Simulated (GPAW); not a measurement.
**CaI2 (1T monolayer): changed settings of a GW run in GPAW**

What do changed inputs do to GW on CaI2 (1T monolayer)?

Method: LDA and many-body steps on it, plane waves, in GPAW 26.7.0.

## Step 1: The structure

The cell holds 3 atoms: 1 Ca and 2 I. Cell: a = 4.362 Å, b = 4.362 Å, c = 14.700 Å, α = 90.0°, β = 90.0°, γ = 120.0°. Vacuum lies along c.

Structure file:

```cif
data_structure
_symmetry_space_group_name_H-M 'P 1'
_symmetry_Int_Tables_number 1
_cell_length_a 4.3625
_cell_length_b 4.3625
_cell_length_c 14.7000
_cell_angle_alpha 90.000
_cell_angle_beta 90.000
_cell_angle_gamma 120.000
_cell_volume 242.28
loop_
_atom_site_label
_atom_site_type_symbol
_atom_site_fract_x
_atom_site_fract_y
_atom_site_fract_z
_atom_site_occupancy
Ca1 Ca 0.00000 0.00000 0.50000 1
I2 I 0.33333 0.66667 0.61900 1
I3 I 0.66667 0.33333 0.38100 1
```

The structure was relaxed with LDA. The runs that relaxed it are not among those shown. Spin-orbit coupling is left out unless a step names it.

## Step 2: Base

This step: GPAW 26.7.0; G0W0 on LDA, plane waves, PAW.

G0W0 replaces the xc potential by the self-energy, built once from these orbitals. Only a window of levels is corrected, while the sums run over the empty bands that the input names.

The input, run.py:

```python
import json
import numpy as np
from gpaw.mpi import world
from gpaw.response.g0w0 import G0W0

gw = G0W0('full.gpw',
    filename='gw',
    kpts=[0, 3, 6],
    bands=(10, 14),
    ecut=24,
    nbands=64,
    truncation='2D',
    integrate_gamma='sphere',
    q0_correction=True,
    frequencies={'type': 'nonlinear', 'domega0': 0.15, 'omega2': 15.0},
    eta=0.1,
    nblocksmax=True)
gw.calculate()
res = {mode: {k: v for k, v in r.items() if k != 'sigma_eskwn'}
       for mode, r in gw.all_results.items()}

if world.rank == 0:
    with open('result.json', 'w') as f:
        json.dump(res, f, default=lambda x: x.tolist())
```

The run is started by

```console
mpirun -n 8 gpaw python run.py
```

Numbers of over 12 decimals in the logs are rounded to 6 here.

What it wrote:

```text
Using integrator: PointIntegrator
NonLinearFrequencyDescriptor(from 0.000 to 61.556 eV, 153 points)
Nonperiodic BCs:  [False False  True]
Using integrator: PointIntegrator
NonLinearFrequencyDescriptor(from 0.000 to 61.556 eV, 153 points)
Nonperiodic BCs:  [False False  True]
Applying analytical 2D correction to W:
    Evaluating Gamma point contribution to W on a 21x21x1 grid
  ___  _ _ _
 |   || | | |
 | | || | | |
 |__ ||_____|
 |___|

BZ k-points: Symmetries present (total): 12

  [... matrices ...]
36 k-points: 6 x 6 x 1 Monkhorst-Pack grid + [1/12,1/12,0.000000]
7 k-points in the irreducible part of the Brillouin zone
       k-points in crystal coordinates                weights
   0:     0.00000000    0.00000000    0.00000000          1/36
   1:     0.16666667    0.00000000    0.00000000          6/36
   2:     0.33333333   -0.16666667    0.00000000          6/36
   3:     0.33333333    0.00000000    0.00000000          6/36
   4:     0.33333333    0.33333333    0.00000000          2/36
   5:     0.50000000    0.33333333    0.00000000         12/36
   6:     0.50000000    0.50000000    0.00000000          3/36

Distributing spins, k-points and bands (1 x 3 x 4) over 1 process
Number of blocks: 8

Quasi particle states:
k-points (IBZ indices): [0, 3, 6]
Band range: (10, 14)
  [... matrices ...]
Computational parameters:
Plane wave cut-off: 24 eV
Number of bands: 64
Coulomb cutoff: 2D
Broadening: 0.1 eV

fxc modes: GW
Kernel: RPA
Using full-frequency real axis integration
Summing all q:

Calculating screened Coulomb potential
2D Coulomb truncation
NonLinearFrequencyDescriptor(from 0.000 to 61.556 eV, 153 points)
Removing empty qpoint cache files...

Calculating chi0 body with:
    Ground state adapter containing:
    Number of spins: 1
    Number of kpoints: 36
    Number of irreducible kpoints: 7
    Number of completely occupied states: 12
    Number of partially occupied states: 12
    Occupied states memory: 7.59375 M / cpu

    Linear response parametrization:
    q_c: [1.3877787807814457e-17, 1.3877787807814457e-17, 0.0]
    Number of frequency points: 153
    Planewave cutoff: 24.0
    Number of bands: 64
    Number of planewaves: 65
    Broadening (eta): 0.1
    comm.size: 8
    kncomm.size: 1
    blockcomm.size: 8

    Memory estimate of potentially large arrays:
        chi0_wGG: 1.232958 M / cpu
Integrating chi0 body.

Symmetries of q_c:
    Direct symmetries (Uq -> q): 12
    Indirect symmetries (TUq -> q): 0
In total 12 allowed symmetries.

  [... matrices ...]
7 groups of equivalent kpoints. 80.555556% reduction.

Integral kind: spectral function
Integrating chi0 head and wings.

Symmetries of q_c:
    Direct symmetries (Uq -> q): 12
    Indirect symmetries (TUq -> q): 0
In total 12 allowed symmetries.

  [... matrices ...]
7 groups of equivalent kpoints. 80.555556% reduction.

Integral kind: spectral function wings

Calculating chi0 body with:
    Ground state adapter containing:
    Number of spins: 1
    Number of kpoints: 36
    Number of irreducible kpoints: 7
    Number of completely occupied states: 12
    Number of partially occupied states: 12
[... the further q-points ...]

Results:
f:      Occupation numbers
eps:     KS-eigenvalues [eV]
vxc:     KS vxc [eV]
exx:     Exact exchange [eV]
sigma:   Self-energies [eV]
dsigma:  Self-energy derivatives
Z:       Renormalization factors
qp:      QP-energies [eV]

k-point 0 (0): (0.000, 0.000, 0.000)                GW
band       f     eps     vxc     exx   sigma  dsigma       Z      qp
                                                                   GW
  10   1.000  -2.663 -15.251 -17.777   1.853  -0.229   0.814  -3.211
  11   1.000  -2.663 -15.251 -17.777   1.853  -0.229   0.814  -3.211
  12   0.000   1.756 -12.129  -6.352  -2.870  -0.228   0.814   4.124
  13   0.000   1.841 -13.982  -7.090  -3.209  -0.260   0.794   4.765

k-point 1 (3): (0.333, 0.000, 0.000)                GW
band       f     eps     vxc     exx   sigma  dsigma       Z      qp
                                                                   GW
  10   1.000  -3.212 -14.614 -17.303   1.891  -0.237   0.808  -3.857
  11   1.000  -3.205 -14.412 -17.193   1.892  -0.237   0.808  -3.924
[...]
k-point 2 (6): (0.500, 0.500, 0.000)                GW
band       f     eps     vxc     exx   sigma  dsigma       Z      qp
                                                                   GW
[...]
11   1.000  -3.404 -14.455 -17.311   1.955  -0.241   0.806  -4.130
  12   0.000   0.925 -11.938  -6.291  -2.732  -0.227   0.815   3.301
  13   0.000   2.804 -13.553  -6.804  -3.225  -0.263   0.792   5.594
```

The job ended after 32 s (8 MPI ranks of Arm Neoverse V1, shared host; peak memory 2.9 GiB; 4.2 min of CPU time).

Numbers from this step:

```yaml
g0w0_gap_on_the_points_computed: 6.512 eV
least_direct_g0w0_gap_on_the_computed_points: 7.334 eV
z_at_the_valence_top: 0.8136
z_at_the_conduction_bottom: 0.8152
starting_gap_on_the_mesh: 3.588 eV
k_of_the_valence_top: 0, 0, 0
k_of_the_conduction_bottom: 0.5, 0.5, 0
```

The gap on the mesh goes from 3.59 eV to 6.51 eV, a correction of +2.92 eV.

## Step 3: Bands and relbands together

Changes to run.py since step 2:

```diff
@@ -9,4 +9,4 @@
     bands=(10, 14),
-    ecut=24,
-    nbands=64,
+    ecut=32,
+    nbands=99,
     truncation='2D',
@@ -16,3 +16,4 @@
     eta=0.1,
-    nblocksmax=True)
+    nblocksmax=True,
+    relbands=(-1, 1))
 gw.calculate()
```

The run is started by

```console
mpirun -n 8 gpaw python run.py
```

What it wrote:

```text
Using integrator: PointIntegrator
NonLinearFrequencyDescriptor(from 0.000 to 71.162 eV, 161 points)
Nonperiodic BCs:  [False False  True]
Using integrator: PointIntegrator
NonLinearFrequencyDescriptor(from 0.000 to 71.162 eV, 161 points)
Nonperiodic BCs:  [False False  True]

--- the script ended with ---
ValueError: Use bands or relbands!
```

The job ended after 13 s (8 MPI ranks; peak memory 1.4 GiB).

The run stopped with an error after 13 s.

The program's words: ValueError: Use bands or relbands!

The fault put into this input: bands and relbands together.

## Step 4: Side by side

Times are wall times on 8 MPI ranks of Arm Neoverse V1, shared host, good to a factor of about two.

```csv
run,mesh,bands,screening cutoff (eV),DFT gap (eV),gap on the mesh (eV),direct (eV),time
base,6×6×1,64,24,3.588,6.512,7.334,32 s
```

## Step 5: Summary of results

```yaml
base: 6.512 eV
known_limits: not at the basis limit; no spin-orbit coupling
```

**Reading.** Bands and cutoff are finite, so the gap is not at the basis limit. The miss can reach some tenths of an eV and take either sign; the mesh is an error of its own. These stock PAW sets were not made for GW; the filled d or f shell of I lies in the frozen core, which bears on start and correction. In the G0W0 run levels were corrected at 3 k points alone, so a gap called «on the mesh» is the least over those, and an edge elsewhere would be missed. Mesh or cutoff lie under what a gap needs, so these runs test behaviour and cost; their gaps are not to be quoted. The many-body steps are scalar-relativistic: spin-orbit coupling is not in them.

[Paths, hosts, dates, memory and timing lines, banners, echoed tables and standing remarks are left out of the program output.]

[Logs are printed without paths, hosts, clocks, repeated set-up lines and the standing remarks that a program may print on its own settings, such as how far it seeks lower states.]

[Runs of the session that timed out or met a known fault of the program may be left out.]

[Hosts, paths, dates, database ids (printed as entryN), source tags and the programs' standing remarks are cut or masked in the printed files.]
